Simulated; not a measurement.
# From PBEsol to G0W0: PtSSe/PtSSe (1T bilayer), part 2 of 2

How far does one-shot GW move the PBEsol gap of PtSSe/PtSSe (1T bilayer)?

PBEsol, then G0W0 on it, plane waves, PAW. Known limits of the many-body steps: not at the basis limit; coarse mesh for a sheet; no spin polarisation; d states lean on the start; no spin-orbit coupling.

So far. Step 3 (Bands along the symmetry lines): The gap is indirect, with the least direct gap 0.69 eV higher.

### 4. One-shot GW

Now the one-shot GW correction: screening in the RPA, then the self-energy of the levels asked for. This step takes PAW set soft_1 files.

This step: G0W0 on PBEsol, plane waves, PAW; PAW set soft_1.

input.yaml reads:

```yaml
crystal:
  lattice:
    - [3.5939179393, 0.0, 0.0]
    - [-1.7969589697, 3.1124242346, 0.0]
    - [0.0, 0.0, 38.1]
  atoms:
    - { symbol: Pt, position: [0.0, 0.0, 0.4376916655] }
    - { symbol: S, position: [0.3333333333, 0.6666666667, 0.469094015] }
    - { symbol: Se, position: [0.6666666667, 0.3333333333, 0.4024793066] }
    - { symbol: Pt, position: [0.6666666667, 0.3333333333, 0.5623057712] }
    - { symbol: S, position: [0.0, 0.0, 0.5311928772] }
    - { symbol: Se, position: [0.3333333333, 0.6666666667, 0.5975206934] }
  periodic: [true, true, false]
kpoints:
  mp_grid: { grid: [6, 6, 1] }
hamiltonian:
  xc: pbesol
  pseudopotentials: { kind: paw, paw: { folder: soft_1 }, xc_functional: pbe }
scf:
  occupations: { method: fixed }
  convergence: { dr2_threshold: 1.0e-10 }
gw:
  n_empty_bands: 628
  ecut_chi: 75.0
  qp_bands: [v2, c2]
  qp_kpoints: band_edges
  screening: { model: contour_deformation }
```

Launch:

```bash
$ dft run input.yaml --threads 8 --pin off --max-ram 17510MiB --backend cpu --events-out ev --progress --plain --runs-dir out
```

Numbers of over 12 decimals in the logs are rounded to 6 here.

The log of the run:

```text
[...]
Crystal: 6 atoms, lattice volume = 426.179 Å³
Basis set: ecut = 420 eV, 8191 PW (Γ)
Bands: 48, of which v1, the nominal top of the filled ones, is band 40 counted from 1 (39 counted from 0)
Symmetry: 6 space group operations
[...]
k-points: 7 of 36 (time reversal used)
[...]
SCF iter   1: F=—  HF=-37393.370189 eV  |F-HF|=—  |Δ(HF+E_count)|=         —  Δρ=4.68e-2  dr2=1.08e1  ethr=3.10e-3  ⟨swp⟩=7.4  Hψ=1561  notcnv=0  defer=38
[...]
SCF iter  17: F=-37391.216405 eV  HF=-37391.216405 eV  |F-HF|=4.00e-10  |Δ(HF+E_count)|=  9.46e-11  Δρ=7.41e-8  dr2=7.68e-11  ethr=1.00e-12  ⟨swp⟩=23.1  Hψ=2035  notcnv=0
SCF 1 converged in 17 iterations: F = -37391.216405 eV  dr2 = 7.68e-11
[...]
G₀W₀ screening: q 1/7
[... further progress lines ...]
SCF converged after 17 iterations
Free energy (F): -37391.216405 eV
[...]
Internal energy: -37391.216405 eV  (E = F + TS)
E sigma→0 (E₀):  -37391.216405 eV
Fermi energy:    -4.989135 eV
[...]
--- Band table (eV; the first three rows and the last of 7) ---
  k-point 0: bands = [... 36 lower, -6.0052, -5.6913, -5.6913, -5.1535, -2.6803, -2.6803, -2.3327, -2.3327, ... 4 higher]
  k-point 1: bands = [... 36 lower, -6.0177, -5.9325, -5.6792, -4.9891, -3.8020, -3.5066, -3.0790, -2.6456, ... 4 higher]
  k-point 2: bands = [... 36 lower, -6.7510, -6.4174, -6.3516, -5.9689, -3.9059, -3.2682, -3.1751, -2.6569, ... 4 higher]
  k-point 6: bands = [... 36 lower, -6.7882, -6.7496, -6.4417, -6.2208, -4.2162, -3.9152, -3.5495, -2.9855, ... 4 higher]
  ° read free of the cell's end (the report's vacuum.weakly_bound_levels)
--- G₀W₀: contour deformation, 7 samples at zero and on the imaginary axis and 2 off it, 36 q-points, 628 empty bands' worth ---
  eigenvalues of the whole cell's RPA ε∞ on this k-mesh (on a slab, of 1 + 4πα/V) = 1.2420, 6.0632, 6.0632; static W/v taken at q = 0 is 0.343634
  gw.qp_kpoints: band_edges: 6 of 7 stored k-points solved, in 1 pass; an edge of the gap read off the rows below is read off those points alone
    valence top: of the k-points left out ik 3 came nearest to being solved in a further pass, in band 40 (counted from 1, as in the quasiparticle table): it holds the edge there only if its correction is more favourable than any solved in that band by at least 1.832 eV; those differ by 0.088 eV
    conduction bottom: of the k-points left out ik 3 came nearest to being solved in a further pass, in band 41 (counted from 1, as in the quasiparticle table): it holds the edge there only if its correction is more favourable than any solved in that band by at least 1.080 eV; those differ by 0.060 eV
    ik  band        ε_KS         Σx   Σc(E_QP)       V_xc       Z   E_QP_lin       E_QP  E_QP is
     0    39     -5.6913   -18.1389     1.4664   -16.5242  0.7168    -5.8404    -5.8396  root
     0    40     -5.1535   -17.7167     1.1865   -16.4218  0.7146    -5.2623    -5.2619  root
     0    41     -2.6803   -16.9046    -3.0516   -20.4920  0.6968    -2.1313    -2.1444  root
     0    42     -2.6803   -16.9046    -3.0516   -20.4920  0.6968    -2.1313    -2.1444  root
     1    39     -5.6792   -19.9403     1.8352   -17.9574  0.7182    -5.8276    -5.8268  root
     1    40     -4.9891   -19.7468     1.3578   -18.3202  0.7202    -5.0580    -5.0579  root
     1    41     -3.8020   -16.4010    -2.6317   -19.5091  0.7243    -3.3160    -3.3257  root
     1    42     -3.5066   -16.3259    -2.7737   -19.5970  0.7187    -2.9970    -3.0092  root
     2    39     -6.3516   -21.4584     2.5741   -18.7058  0.6999    -6.5316    -6.5301  root
     2    40     -5.9689   -21.0411     2.2685   -18.6158  0.7055    -6.1267    -6.1257  root
     2    41     -3.9059   -17.0843    -2.8171   -20.4236  0.7233    -3.3717    -3.3836  root
     2    42     -3.2682   -16.0376    -3.1560   -19.7027  0.7047    -2.7462    -2.7591  root
     4    39     -5.8611   -19.7780     1.9736   -17.6294  0.7115    -6.0374    -6.0361  root
     4    40     -5.4436   -20.9709     1.9335   -18.9234  0.7164    -5.5581    -5.5576  root
     4    41     -4.0326   -15.6617    -2.8354   -18.9958  0.7254    -3.5234    -3.5339  root
     4    42     -3.7698   -16.5514    -2.9508   -20.0264  0.7212    -3.2322    -3.2456  root
     5    39     -6.3183   -22.9831     2.7986   -20.0152  0.7045    -6.4890    -6.4876  root
     5    40     -6.0728   -22.8771     2.6978   -20.0270  0.7052    -6.2263    -6.2252  root
     5    41     -3.9608   -16.3370    -2.8732   -19.7164  0.7218    -3.4430    -3.4546  root
     5    42     -3.6091   -16.1322    -3.0857   -19.7394  0.7139    -3.0739    -3.0876  root
     6    39     -6.4417   -24.6474     3.2357   -21.2450  0.7003    -6.6098    -6.6084  root
     6    40     -6.2208   -24.8843     3.2406   -21.4937  0.7000    -6.3717    -6.3708  root
     6    41     -4.2162   -16.5226    -2.9419   -19.9909  0.7221    -3.6776    -3.6898  root
     6    42     -3.9152   -16.0150    -3.0415   -19.5762  0.7183    -3.3833    -3.3956  root
```

It took 10 min on 8 threads of Arm Neoverse V1, shared host; peak memory 14 GiB.

This step gave:

- bands summed: 668
- plane waves in the screening matrix: 671
- q-points in the mesh: 36
- G0W0 gap on the mesh: 1.368 eV
- k of the valence top: 0, 0.1667, 0
- k of the conduction bottom: 0.3333, 0.3333, 0
- starting gap on the mesh: 0.7729 eV
- Z at the valence top: 0.7202
- Z at the conduction bottom: 0.7221
- least direct G0W0 gap on the computed points: 1.732 eV

The gap on the mesh goes from 0.77 eV to 1.37 eV, a correction of +0.60 eV. Between the two edge states, bare exchange in place of the xc potential would open the gap by 4.89 eV, and correlation takes back 4.30 eV. The start differs from the 0.49 eV found before because this mesh misses an edge.

Limits: finite bands, cutoff and mesh; coarse mesh for a sheet; no spin polarisation; d states lean on the start; no spin-orbit coupling. v1 is the top filled band, c1 the lowest empty one. The levels before and after the correction (eV, zero at the valence-band top of each column):

```csv
,conduction bottom,valence top
Kohn-Sham,0.77,0.00
G0W0,1.37,0.00
```

```csv
,level,occupation,energy (eV)
Kohn-Sham,(0 0.167 0) v2,2,-0.690
Kohn-Sham,(0 0.167 0) v1,2,0.000
Kohn-Sham,(0 0.167 0) c1,0,1.187
Kohn-Sham,(0 0.167 0) c2,0,1.483
Kohn-Sham,(0.333 0.333 0) v2,2,-1.453
Kohn-Sham,(0.333 0.333 0) v1,2,-1.232
Kohn-Sham,(0.333 0.333 0) c1,0,0.773
Kohn-Sham,(0.333 0.333 0) c2,0,1.074
G0W0,(0 0.167 0) v2,2,-0.769
G0W0,(0 0.167 0) v1,2,0.000
G0W0,(0 0.167 0) c1,0,1.732
G0W0,(0 0.167 0) c2,0,2.049
G0W0,(0.333 0.333 0) v2,2,-1.551
G0W0,(0.333 0.333 0) v1,2,-1.313
G0W0,(0.333 0.333 0) c1,0,1.368
G0W0,(0.333 0.333 0) c2,0,1.662
```

The parts of the quasiparticle energy at the two band edges (eV; QP = start + Σx + Σc − Vxc):

```csv
run,edge,start,Σx,Σc,Vxc,Z,QP
G0W0,valence top,-4.99,-19.75,1.36,-18.32,0.72,-5.06
G0W0,conduction bottom,-4.22,-16.52,-2.94,-19.99,0.72,-3.69
```

### 5. What spin-orbit coupling does to the gap

Spin-orbit coupling can split or shift the edges; a non-collinear run measures by how much.

This step: DFT, PBEsol with spin-orbit coupling, plane waves, PAW; PAW set soft_1.

input.yaml, as its differences from that of step 4:

```diff
@@ -15,13 +15,23 @@
   mp_grid: { grid: [6, 6, 1] }
+  band_path:
+    path:
+      - [0.0, 0.0, 0.0]
+      - [0.5, 0.0, 0.0]
+      - [0.3333333333, 0.3333333333, 0.0]
+      - [0.0666666667, 0.0666666667, 0.0]
+      - [0.2666666667, 0.2666666667, 0.0]
+      - [0.1, 0.1, 0.0]
+    npoints: 1
 hamiltonian:
   xc: pbesol
-  pseudopotentials: { kind: paw, paw: { folder: soft_1 }, xc_functional: pbe }
+  pseudopotentials: { kind: paw_fr, paw: { folder: soft_1 }, xc_functional: pbe }
 scf:
-  occupations: { method: fixed }
-  convergence: { dr2_threshold: 1.0e-10 }
-gw:
-  n_empty_bands: 628
-  ecut_chi: 75.0
-  qp_bands: [v2, c2]
-  qp_kpoints: band_edges
-  screening: { model: contour_deformation }
+  occupations: { method: fermi_dirac, width: 0.02 }
+  n_extra_bands: 12
+magnetization:
+  noncollinear: true
+  spin_orbit: true
+output:
+  eigenvalues: true
+  forces: true
+  stress: true
```

The log of the run:

```text
[...]
non-collinear run that drives no moment, with spin-orbit: no starting moment large enough to seed its density (crystal.atoms[].spin), no starting occupations that ask for one, no magnetisation constraint and no magnetic field, so the semilocal B_xc is pinned to zero
Crystal: 6 atoms, lattice volume = 426.179 Å³
Basis set: ecut = 420 eV, 8191 PW (Γ), exchange–correlation on 50×50×512 points (8 copies of the dense FFT grid, shifted against one another)
Bands: 92, of which v1, the nominal top of the filled ones, is band 80 counted from 1 (79 counted from 0)
Symmetry: 6 space group operations + 6 with time reversal
[...]
k-points: 7 of 36 (time reversal used)
Projection manifold: j_resolved (fully-relativistic pseudo-atomic orbitals)
[...]
SCF iter   1: F=—  HF=-37461.948278 eV  |F-HF|=—  |Δ(HF+E_count)|=         —  Δρ=4.87e-2  dr2=1.21e1  dr2_m=0.00e0 (ungated)  ethr=3.10e-3  |M|=0.00e0 ∫|m|=0.00e0 μB  |m|>n=0.0e0 m-floor=0.0e0 τ_xc=0.0e0  β_m=0.30  ⟨swp⟩=18.3  Hψ=4931  notcnv=0
[...]
spin=Noncollinear: Resta preconditioning applied to the charge; magnetization (m_x, m_y, m_z) channels mix plain (no charge-response kernel on spin).
SCF iter   2: F=—  HF=-37459.675468 eV  |F-HF|=—  |Δ(HF+E_count)|=    2.27e0  Δρ=1.74e-2  dr2=5.17e-1  dr2_m=0.00e0 (ungated)  ethr=3.10e-3  |M|=0.00e0 ∫|m|=0.00e0 μB  |m|>n=0.0e0 m-floor=0.0e0 τ_xc=0.0e0  β_m=0.32  ⟨swp⟩=4.1  Hψ=1486  notcnv=0  defer=28
[...]
SCF iter  13: F=-37459.541621 eV  HF=-37459.541621 eV  |F-HF|=3.23e-8  |Δ(HF+E_count)|=   1.33e-7  Δρ=2.09e-6  dr2=2.81e-8  dr2_m=0.00e0 (ungated)  ethr=1.25e-10  |M|=0.00e0 ∫|m|=0.00e0 μB  |m|>n=0.0e0 m-floor=0.0e0 τ_xc=0.0e0  ⟨swp⟩=22.1  Hψ=3566  notcnv=0
SCF 1 converged in 13 iterations: F = -37459.541621 eV  dr2 = 2.81e-8
[...]
SCF converged after 13 iterations
Magnetization: |M| = 0.0000 μB,  M = (+0.0000, +0.0000, +0.0000) μB
Absolute magnetization: 0.0000 μB (∫|m|)
  site 0: m = (+0.0000, +0.0000, +0.0000) μB, |m| = 0.0000 μB  (R = 0.99 Å)
  site 1: m = (+0.0000, +0.0000, +0.0000) μB, |m| = 0.0000 μB  (R = 0.99 Å)
  site 2: m = (+0.0000, +0.0000, +0.0000) μB, |m| = 0.0000 μB  (R = 1.02 Å)
  site 3: m = (+0.0000, +0.0000, +0.0000) μB, |m| = 0.0000 μB  (R = 0.99 Å)
  site 4: m = (+0.0000, +0.0000, +0.0000) μB, |m| = 0.0000 μB  (R = 0.99 Å)
  site 5: m = (+0.0000, +0.0000, +0.0000) μB, |m| = 0.0000 μB  (R = 1.02 Å)
Free energy (F): -37459.541621 eV
[...]
Internal energy: -37459.541621 eV  (E = F + TS)
E sigma→0 (E₀):  -37459.541621 eV
Fermi energy:    -4.571710 eV
[...]
--- Forces (eV/Å), atoms counted from 1 ---
  atom   1  Pt    -0.00000000    -0.00000000    -0.11295649
  atom   2  S     -0.00000000    -0.00000000    -0.03542935
  atom   3  Se     0.00000000     0.00000000    -0.10245886
  atom   4  Pt    -0.00000000    -0.00000000     0.09325775
  atom   5  S     -0.00000000    -0.00000000     0.04371792
  atom   6  Se     0.00000000     0.00000000     0.11384698
  max |Σ_I F_I| component: 2.21e-5 eV/Å
--- 2D stress c σ (N/m, compression-positive) ---
        2.766946      -0.000000       0.000000
       -0.000000       2.766946       0.000000
        0.000000       0.000000       0.000000
  P = ½ c Tr σ = 2.7669 N/m
--- Band table (eV; the first three rows and the last of 7) ---
  k-point 0: bands = [... 76 lower, -5.5405, -5.5405, -5.1430, -5.1430, -2.7355, -2.7355, -2.6219, -2.6219, ... 8 higher]
  k-point 1: bands = [... 76 lower, -5.6402, -5.6222, -4.9751, -4.9598, -3.8385, -3.7588, -3.5459, -3.4763, ... 8 higher]
  k-point 2: bands = [... 76 lower, -6.2610, -6.2264, -5.8953, -5.8707, -3.8887, -3.8709, -3.2750, -3.2701, ... 8 higher]
  k-point 6: bands = [... 76 lower, -6.4654, -6.4162, -6.1723, -6.1415, -4.2097, -4.1767, -3.9024, -3.8948, ... 8 higher]
```

Elapsed: 33 s, on 8 threads; peak memory 3.9 GiB.

This step gave:

```yaml
gap: 0.4521 eV
valence_top_at: k = (0.067, 0.067, 0.000)
conduction_bottom_at: k = (0.267, 0.267, 0.000)
least_direct_gap: 1.014 eV
cell_height: 38.1 Å
thickness_between_outer_atoms: 7.431 Å
ionisation_potential_top_face: 4.797 eV
electron_affinity_top_face: 4.345 eV
```

The gap stands −0.04 eV against PBEsol.

With spin-orbit coupling the PBEsol gap goes from 0.487 eV to 0.452 eV, a change of −0.035 eV, read at the same corners and edge points and on the mesh. Added to the G0W0 gap, 1.368 eV, it gives 1.333 eV.

### 6. Outcome

```yaml
pbesol_gap: 0.49 eV, indirect
g0w0_gap_on_the_mesh: 1.37 eV, from k = (0.000, 0.167, 0.000) to k = (0.333, 0.333, 0.000)
with_the_spin_orbit_change: 1.33 eV
gw_settings: 6×6×1 mesh, 628 empty bands, screening to 75 eV, PAW set soft_1 files
known_limits: not at the basis limit; coarse mesh for a sheet; no spin polarisation; d states lean on the start
```

The starting gap on the GW mesh lies 0.29 eV above that of the first step, which used other files or more points, so the gap over the zone is lower by roughly that much. The correction moves the gap on the mesh from 0.77 eV to 1.37 eV (+0.60 eV): the valence edge shifts by −0.07 eV and the conduction edge by +0.53 eV on the run's own scale; in a sheet such absolute shifts are far from their band limit. Z is 0.72 and 0.72 at the edges, as usual for well-defined quasiparticles. The GW step took 10 min, about 79 times the 7.8 s of the PBEsol step. The run is at finite bands, cutoff and mesh; with a second rung (294 bands and 41 eV gave 1.29 eV, 668 bands and 75 eV 1.37 eV), a line in one over the bands estimates the limit at 1.43 eV on this mesh. The mesh in the plane is coarse for a sheet; gap and any exciton binding can still move on denser ones. The runs have no spin polarisation. For a closed low-spin shell that is the natural state; where a d or f shell is open it is a constraint, and the gap is then not the crystal's own. With d states at the gap, one-shot GW leans hard on its start.

[Paths, hosts, dates, memory and timing lines, banners, echoed tables and standing remarks are left out of the program output.]

[Logs are printed without paths, hosts, clocks, repeated set-up lines and the standing remarks that a program may print on its own settings, such as how far it seeks lower states.]

[Runs of the session that timed out or met a known fault of the program may be left out.]

[Cells called generated may have been cut or substituted from an entry of the Crystallography Open Database or the Materials Project.]

[Hosts, paths, dates, database ids (printed as entryN), source tags and the programs' standing remarks are cut or masked in the printed files.]
